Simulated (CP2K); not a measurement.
# Inner-shell spectrum of hexatriene

Wanted: line positions and strengths at the C K edge of hexatriene.

Method: linear-response TDDFT with core-valence separation, all-electron GAPW, in CP2K 2026.2.

**1. The structure**

Bond lengths: C1–C2 1.338 Å, C2–C3 1.444 Å, C3–C4 1.342 Å, C4–C5 1.444 Å, C5–C6 1.338 Å, C1–H7 1.085 Å, C1–H8 1.086 Å, C2–H9 1.088 Å, C3–H10 1.088 Å, C4–H11 1.088 Å, C5–H12 1.088 Å, C6–H13 1.085 Å, C6–H14 1.086 Å. Angles: C1–C2–C3 123.0°, C1–C2–H9 119.1°, C3–C2–H9 117.9°, C2–C1–H7 122.2°, C2–C1–H8 120.5°, H7–C1–H8 117.3°, C2–C3–C4 122.9°, C2–C3–H10 117.1°, C4–C3–H10 120.0°, C3–C4–C5 122.9°, C3–C4–H11 120.0°, C5–C4–H11 117.1°, C4–C5–C6 123.0°, C4–C5–H12 117.9°.

**2. Geometry**

The start structure is a rough guess, built from the bonding pattern.

run.inp

```
&GLOBAL
  PROJECT mol
  RUN_TYPE GEO_OPT
  PRINT_LEVEL LOW
  PREFERRED_DIAG_LIBRARY SCALAPACK
&END GLOBAL
&MOTION
  &GEO_OPT
    OPTIMIZER BFGS
    MAX_ITER 60
    MAX_FORCE 6.0E-4
    MAX_DR 6.0E-3
    RMS_DR 3.0E-3
  &END GEO_OPT
&END MOTION
&FORCE_EVAL
  &DFT
    BASIS_SET_FILE_NAME BASIS_MOLOPT_UZH
    POTENTIAL_FILE_NAME POTENTIAL_UZH
    CHARGE 0
    &MGRID
      CUTOFF 320
      REL_CUTOFF 40
    &END MGRID
    &SCF
      EPS_SCF 1.0E-6
      MAX_SCF 60
    &END SCF
    &XC
      &XC_FUNCTIONAL PBE
      &END XC_FUNCTIONAL
    &END XC
  &END DFT
  &SUBSYS
    &CELL
      ABC 15 15 15
      PERIODIC XYZ
    &END CELL
    &TOPOLOGY
      &CENTER_COORDINATES
      &END CENTER_COORDINATES
    &END TOPOLOGY
    &COORD
      C     0.341000    3.026700    0.044300
      C     0.203500    1.798700    0.557600
      C     0.068800    0.614900   -0.259000
      C    -0.068800   -0.614900    0.259000
      C    -0.203500   -1.798700   -0.557600
      C    -0.341000   -3.026700   -0.044300
      H     0.359700    3.208000   -1.025700
      H     0.439100    3.888400    0.697200
      H     0.191400    1.676200    1.638800
      H     0.082700    0.753000   -1.338200
      H    -0.082700   -0.753000    1.338200
      H    -0.191400   -1.676200   -1.638800
      H    -0.359700   -3.208000    1.025700
      H    -0.439100   -3.888400   -0.697200
    &END COORD
    &KIND C
      BASIS_SET TZV2P-MOLOPT-PBE-GTH-q4
      POTENTIAL GTH-PBE-q4
    &END KIND
    &KIND H
      BASIS_SET TZV2P-MOLOPT-PBE-GTH-q1
      POTENTIAL GTH-PBE-q1
    &END KIND
  &END SUBSYS
&END FORCE_EVAL
```

Run with:

```sh
> OMP_NUM_THREADS=2 cp2k.psmp -i run.inp -o run.out
```

Numbers of over 12 decimals in the logs are rounded to 6 here.

The log of the run:

```text
 [... set-up and first SCF ...]
    14 DIIS/Diag.  0.81E-06    2.4     0.00000097       -38.8284571180 -6.29E-12
  *** SCF run converged in    14 steps ***
  Electronic density on regular grids:        -32.0000000004       -0.0000000004
  Core density on regular grids:               31.9999999975       -0.0000000025
  Total charge density on r-space grids:       -0.0000000029
  Total charge density g-space grids:          -0.0000000029
  Overlap energy of the core charge distribution:               5.32116e-06
[...]
Total charge density on r-space grids:       -0.0000000029
  Total charge density g-space grids:          -0.0000000029
  Overlap energy of the core charge distribution:               4.33766e-06
  Self energy of the core charge distribution:                -91.240725
  Core Hamiltonian energy:                                     28.855006
  Hartree energy:                                              36.774392
  Exchange-correlation energy:                                -13.218427
  Total energy:                                               -38.829750
 ENERGY| Total FORCE_EVAL ( QS ) energy [hartree]            -38.829750
```

Elapsed: 3.4 min, on 2 threads of Arm Neoverse V1, shared host; peak memory 1.6 GiB.

The optimisation converged. Bond lengths (Å): C1–C2 1.349, C2–C3 1.445, C3–C4 1.360, C4–C5 1.445, C5–C6 1.349, C–H 1.089 to 1.095.

**3. C K edge, PBEh(45%), aug-cc-pVDZ**

One atom of each bonding pattern is excited: C1 (bonded to C and 2 H), counted 2 times, C2 (bonded to 2 C and H), counted 2 times and C3 (bonded to 2 C and H), counted 2 times.

run.inp

```
&GLOBAL
  PROJECT mol
  RUN_TYPE ENERGY
  PRINT_LEVEL LOW
  PREFERRED_DIAG_LIBRARY SCALAPACK
&END GLOBAL
&FORCE_EVAL
  &DFT
    BASIS_SET_FILE_NAME EMSL_BASIS_SETS
    POTENTIAL_FILE_NAME POTENTIAL
    AUTO_BASIS RI_XAS MEDIUM
    CHARGE 0
    &MGRID
      CUTOFF 300
      REL_CUTOFF 50
      NGRIDS 5
    &END MGRID
    &QS
      METHOD GAPW
    &END QS
    &POISSON
      PERIODIC NONE
      PSOLVER WAVELET
    &END POISSON
    &SCF
      SCF_GUESS ATOMIC
      EPS_SCF 1.0E-07
      MAX_SCF 60
    &END SCF
    &XC
      &XC_FUNCTIONAL
        &HYB_GGA_XC_PBEH
          _BETA 0.45
        &END HYB_GGA_XC_PBEH
      &END XC_FUNCTIONAL
      &HF
        FRACTION 0.45
        &MEMORY
          MAX_MEMORY 6000
        &END MEMORY
      &END HF
    &END XC
    &XAS_TDP
      &DONOR_STATES
        DEFINE_EXCITED BY_INDEX
        ATOM_LIST 1 2 3
        STATE_TYPES 1s 1s 1s
        N_SEARCH 6
        LOCALIZE
      &END DONOR_STATES
      TAMM_DANCOFF T
      N_EXCITED 30
      GRID C 150 200
      &KERNEL
        RI_REGION 3
        &XC_FUNCTIONAL
          &HYB_GGA_XC_PBEH
            _BETA 0.45
          &END HYB_GGA_XC_PBEH
        &END XC_FUNCTIONAL
        &EXACT_EXCHANGE
          FRACTION 0.45
        &END EXACT_EXCHANGE
      &END KERNEL
    &END XAS_TDP
    &LOCALIZE
    &END LOCALIZE
  &END DFT
  &SUBSYS
    &CELL
      ABC 16 16 16
      PERIODIC NONE
    &END CELL
    &TOPOLOGY
      &CENTER_COORDINATES
      &END CENTER_COORDINATES
    &END TOPOLOGY
    &COORD
      C     0.346180    3.063490    0.050565
      C     0.205453    1.819088    0.551899
      C     0.069814    0.627153   -0.252827
      C    -0.069814   -0.627153    0.252827
      C    -0.205453   -1.819088   -0.551899
      C    -0.346180   -3.063490   -0.050565
      H     0.365012    3.240779   -1.026095
      H     0.444862    3.932512    0.699332
      H     0.190595    1.681270    1.637212
      H     0.084227    0.759820   -1.339346
      H    -0.084227   -0.759820    1.339346
      H    -0.190595   -1.681270   -1.637212
      H    -0.365012   -3.240779    1.026095
      H    -0.444862   -3.932512   -0.699332
    &END COORD
    &KIND C
      BASIS_SET aug-cc-pVDZ
      POTENTIAL ALL
    &END KIND
    &KIND H
      BASIS_SET aug-cc-pVDZ
      POTENTIAL ALL
    &END KIND
  &END SUBSYS
&END FORCE_EVAL
```

The log of the run:

```text
[banner, memory and clock lines left out]
 [... set-up lines ...]
 [... banner ...]
 TOTAL NUMBERS AND MAXIMUM NUMBERS
  Total number of            - Atomic kinds:                                   2
                             - Atoms:                                         14
                             - Shell sets:                                    88
                             - Shells:                                        94
                             - Primitive Cartesian functions:                158
                             - Cartesian basis functions:                    222
                             - Spherical basis functions:                    210
  Maximum angular momentum of the orbital basis functions:                     2
 SCF PARAMETERS         Density guess:                                    ATOMIC
                        max_scf:                                              60
                        max_scf_history:                                       0
                        max_diis:                                              4
                        eps_scf:                                        1.00E-07
                        eps_scf_history:                                0.00E+00
                        eps_diis:                                       1.00E-01
                        eps_eigval:                                     1.00E-05
                        level_shift [a.u.]:                             0.000000
                        Mixing method:                           DIRECT_P_MIXING
                        No outer SCF
 Extrapolation method: initial_guess
 Number of electrons:                                                         44
 Number of occupied orbitals:                                                 22
 Number of molecular orbitals:                                                22
 Number of orbital functions:                                                210
 Number of independent orbital functions:                                    210
 SCF WAVEFUNCTION OPTIMIZATION
  Step     Update method      Time    Convergence         Total energy    Change
     1 P_Mix/Diag. 0.40E+00   23.3     2.28558092      -234.6868484980 -2.35E+02
     2 P_Mix/Diag. 0.40E+00    7.1     1.35116953      -233.8492397377  8.38E-01
     3 P_Mix/Diag. 0.40E+00    7.3     0.80876628      -233.4856374714  3.64E-01
     4 P_Mix/Diag. 0.40E+00    7.0     0.46973978      -233.3217796026  1.64E-01
     5 P_Mix/Diag. 0.40E+00    7.0     0.26616036      -233.2437618448  7.80E-02
     6 P_Mix/Diag. 0.40E+00    7.1     0.14712067      -233.2044913849  3.93E-02
     7 P_Mix/Diag. 0.40E+00    7.0     0.07891333      -233.1837376837  2.08E-02
     8 DIIS/Diag.  0.16E-02    7.0     0.08789554      -233.1723372598  1.14E-02
     9 DIIS/Diag.  0.13E-03    7.0     0.00028832      -233.1568429899  1.55E-02
    10 DIIS/Diag.  0.53E-04    6.9     0.00046505      -233.1568430544 -6.45E-08
    11 DIIS/Diag.  0.47E-04    6.9     0.00033653      -233.1568430566 -2.19E-09
    12 DIIS/Diag.  0.61E-05    6.8     0.00002363      -233.1568430671 -1.05E-08
    13 DIIS/Diag.  0.18E-05    6.8     0.00000580      -233.1568430671 -8.58E-11
    14 DIIS/Diag.  0.13E-05    6.5     0.00000186      -233.1568430671 -7.47E-12
    15 DIIS/Diag.  0.66E-06    6.7     0.00000057      -233.1568430671 -9.09E-13
    16 DIIS/Diag.  0.59E-07    6.9     0.00000010      -233.1568430671 -8.53E-14
  *** SCF run converged in    16 steps ***
  Electronic density on regular grids:        -32.7840798729       11.2159201271
  Core density on regular grids:               44.0000000000       -0.0000000000
  Hard and soft densities (Lebedev):         -276.4784100973     -265.2624895077
  Total Rho_soft + Rho1_hard - Rho1_soft      -44.0000004625
  Total charge density (r-space):              -0.0000004625
  Total Rho_soft + Rho0_soft (g-space):        -0.0000005320
  Overlap energy of the core charge distribution:               1.68402e-05
  Self energy of the core charge distribution:               -185.960271
  Core Hamiltonian energy:                                    -40.290747
  Hartree energy:                                              76.067994
  Exchange-correlation energy:                                 -8.094464
  Hartree-Fock Exchange energy:                               -15.228447
  GAPW| Exc from hard and soft atomic rho1:                   -11.853742
  GAPW| local Eh = 1 center integrals:                        -47.797182
  Total energy:                                              -233.156843
  !===========================================================================!
  !                              XAS TDP                                      !
  !    Starting TDDFPT driven X-rays absorption spectroscopy calculations     !
  !===========================================================================!
  # Create and initialize the XAS_TDP environment
 LOCALIZE| The spread relative to a set of orbitals is computed
 LOCALIZE| Orbitals to be localized: Those with index between          1 and        6
 LOCALIZE| Spread defined by the Berry phase operator
 LOCALIZE| Optimal unitary transformation generated by Jacobi algorithm
  XAS_TDP| Reference calculation: Restricted Closed-Shell Kohn-Sham
  XAS_TDP| Tamm-Dancoff Approximation (TDA): On
  XAS_TDP| Transition Dipole Representation: VELOCITY
  XAS_TDP| EPS_PGF_XAS: 1.0E-05 (= EPS_PGF_ORB)
  XAS_TDP| EPS_FILTER: 1.0E-10
  XAS_TDP| Radial Grid(s) Info: Kind,  na,  nr
                                   C, 150, 200
  XAS_TDP| RI Region's Radius:  3.00 Ang
  XAS_TDP| XC Kernel Functional(s) used for the kernel:
 [... set-up lines ...]
  XAS_TDP| Exact Exchange Kernel: Yes
  EXACT_EXCHANGE| Scale: 0.450
  EXACT_EXCHANGE| Potential : Coulomb
  EXACT_EXCHANGE| EPS_SCREENING: 1.0E-08
  XAS_TDP| Overlap matrix occupation:  1.00
  # Localizing core orbitals for better identification
    Spread Functional     sum_in -w_i ln(|z_in|^2)    sum_in w_i(1-|z_in|^2)
                          sum_in w_i(1-|z_in|^2)/n
    Initial Spread (Berry) :               126.9300593933       67.9009533575
                                            11.3168255596
    Localization by iterative Jacobi rotation
    Localization  for spin   1 converged in      3 iterations
    Spread Functional     sum_in -w_i ln(|z_in|^2)    sum_in w_i(1-|z_in|^2)
                          sum_in w_i(1-|z_in|^2)/n
    Total Spread (Berry) :                   0.5907120089        0.5902936335
                                             0.0983822723
  # Diagonalize localized MOs wrt the KS matrix in the subspace of each excited
    atom for better donor state identification.
  # Assign the relevant subset of the    6  lowest energy MOs to excited atoms
                    Associated    Associated        Distance to   MO spread (Ang^2)
  Spin  MO index    atom index     atom kind    MO center (Ang)   -w_i ln(|z_ij|^2)
     1         1             2             C          8.186E-06           2.757E-02
     1         4             3             C          5.620E-06           2.757E-02
     1         5             1             C          4.499E-06           2.757E-02
  # Integrating the xc kernel on the atomic grids ...
      Excited atom, natoms in RI_REGION:
                 1                    7
                 2                    9
                 3                   10
  # Computing the RI 3-center Coulomb integrals ...
  # Computing the RI 3-center Exchange integrals for batch    1(/   2) of 2 atoms of kind: C
  # Start of calculations for donor state of type 1s for atom   2 of kind C
    The following localized MO(s) have been associated with the donor state(s)
    based on the overlap with the components of a minimal STO basis:
                                             Spin   MO index     overlap(sum)
                                                1          1          0.97988
    The next best overlap for spin 1 is 0.00000 for MO with index    1
    Mulliken population analysis retricted to the associated MO(s) yields:
                                                  Spin  MO index     charge
                                                     1         1      0.978
    Calculations done:
    First singlet XAS excitation energy (eV):                281.058979
  # Start of calculations for donor state of type 1s for atom   3 of kind C
    The following localized MO(s) have been associated with the donor state(s)
    based on the overlap with the components of a minimal STO basis:
                                             Spin   MO index     overlap(sum)
                                                1          4          0.97505
    The next best overlap for spin 1 is 0.00000 for MO with index    1
    Mulliken population analysis retricted to the associated MO(s) yields:
                                                  Spin  MO index     charge
                                                     1         4      0.973
    Calculations done:
    First singlet XAS excitation energy (eV):                280.778110
  # Computing the RI 3-center Exchange integrals for batch    2(/   2) of 1 atoms of kind: C
  # Start of calculations for donor state of type 1s for atom   1 of kind C
    The following localized MO(s) have been associated with the donor state(s)
    based on the overlap with the components of a minimal STO basis:
                                             Spin   MO index     overlap(sum)
                                                1          5          0.98316
    The next best overlap for spin 1 is 0.00000 for MO with index    1
    Mulliken population analysis retricted to the associated MO(s) yields:
                                                  Spin  MO index     charge
                                                     1         5      0.982
    Calculations done:
    First singlet XAS excitation energy (eV):                280.510584
  !===========================================================================!
  !     End of TDDFPT driven X-rays absorption spectroscopy calculations      !
  !===========================================================================!
 ENERGY| Total FORCE_EVAL ( QS ) energy [hartree]           -233.156843
```

Elapsed: 2.4 min, on 2 threads; peak memory 3.1 GiB; 4.1 min of CPU time.

210 basis functions. The leading line of an atom is its first one with 35 % of the strongest within 2.5 eV of its lowest line over the strength cut. The first lines with a strength over 0.0015, states within 0.01 eV together:

```csv
atom,energy (eV),states,"strength, one atom"
"C1 (bonded to C and 2 H), 2 alike",280.51,1,0.0478
,284.15,1,0.0061
,284.50,1,0.0153
,285.63,1,0.0042
,285.74,1,0.0081
,286.22,1,0.0030
,286.42,1,0.0041
"C2 (bonded to 2 C and H), 2 alike",281.06,1,0.0422
,283.87,1,0.0156
,284.44,1,0.0130
,285.93,1,0.0019
,286.46,1,0.0051
,287.05,1,0.0051
,287.79,1,0.0061
"C3 (bonded to 2 C and H), 2 alike",280.78,1,0.0436
,284.30,1,0.0106
,284.49,1,0.0136
,285.91,1,0.0023
,286.13,1,0.0030
,286.32,1,0.0070
,287.04,1,0.0030
```

On this uncorrected scale the thresholds (GW2X ionisation energy less its shift, from the run below) lie at C1 286.0, C2 286.2 and C3 286.2 eV; lines above them are discretised continuum.

Broadened with Gaussians of full width 0.5 eV, alike atoms added (oscillator strength per eV; rows of zeros left out):

```csv
E (eV),sum,C1,C2,C3
280.00,0.010,0.010,0.000,0.000
280.25,0.092,0.085,0.000,0.008
280.50,0.254,0.179,0.005,0.070
280.75,0.313,0.095,0.055,0.162
281.00,0.260,0.013,0.152,0.095
281.25,0.120,0.000,0.106,0.014
281.50,0.019,0.000,0.019,0.001
281.75,0.001,0.000,0.001,0.000
283.25,0.001,0.000,0.001,0.000
283.50,0.013,0.000,0.013,0.000
283.75,0.056,0.004,0.050,0.001
284.00,0.094,0.021,0.054,0.018
284.25,0.159,0.048,0.045,0.065
284.50,0.188,0.064,0.047,0.077
284.75,0.080,0.034,0.017,0.029
285.00,0.016,0.009,0.003,0.003
285.25,0.013,0.011,0.002,0.001
285.50,0.038,0.032,0.003,0.003
285.75,0.065,0.047,0.008,0.010
286.00,0.068,0.028,0.014,0.026
286.25,0.085,0.027,0.019,0.039
286.50,0.084,0.031,0.026,0.028
286.75,0.076,0.043,0.020,0.013
287.00,0.081,0.042,0.023,0.016
287.25,0.056,0.016,0.018,0.021
287.50,0.057,0.008,0.018,0.031
287.75,0.095,0.020,0.034,0.041
288.00,0.079,0.023,0.030,0.027
288.25,0.038,0.009,0.017,0.012
288.50,0.028,0.003,0.014,0.010
288.75,0.046,0.006,0.019,0.021
289.00,0.069,0.011,0.022,0.035
289.25,0.054,0.012,0.019,0.023
289.50,0.040,0.008,0.022,0.010
```

(Part 1 of 2 ends here.)

[Banner, clock and machine lines of the logs are left out without a mark of their own.]

[Logs are printed without paths, hosts, clocks, repeated set-up lines and the standing remarks that a program may print on its own settings, such as how far it seeks lower states.]

[Hosts, paths, dates, database ids (printed as entryN), source tags and the programs' standing remarks are cut or masked in the printed files.]
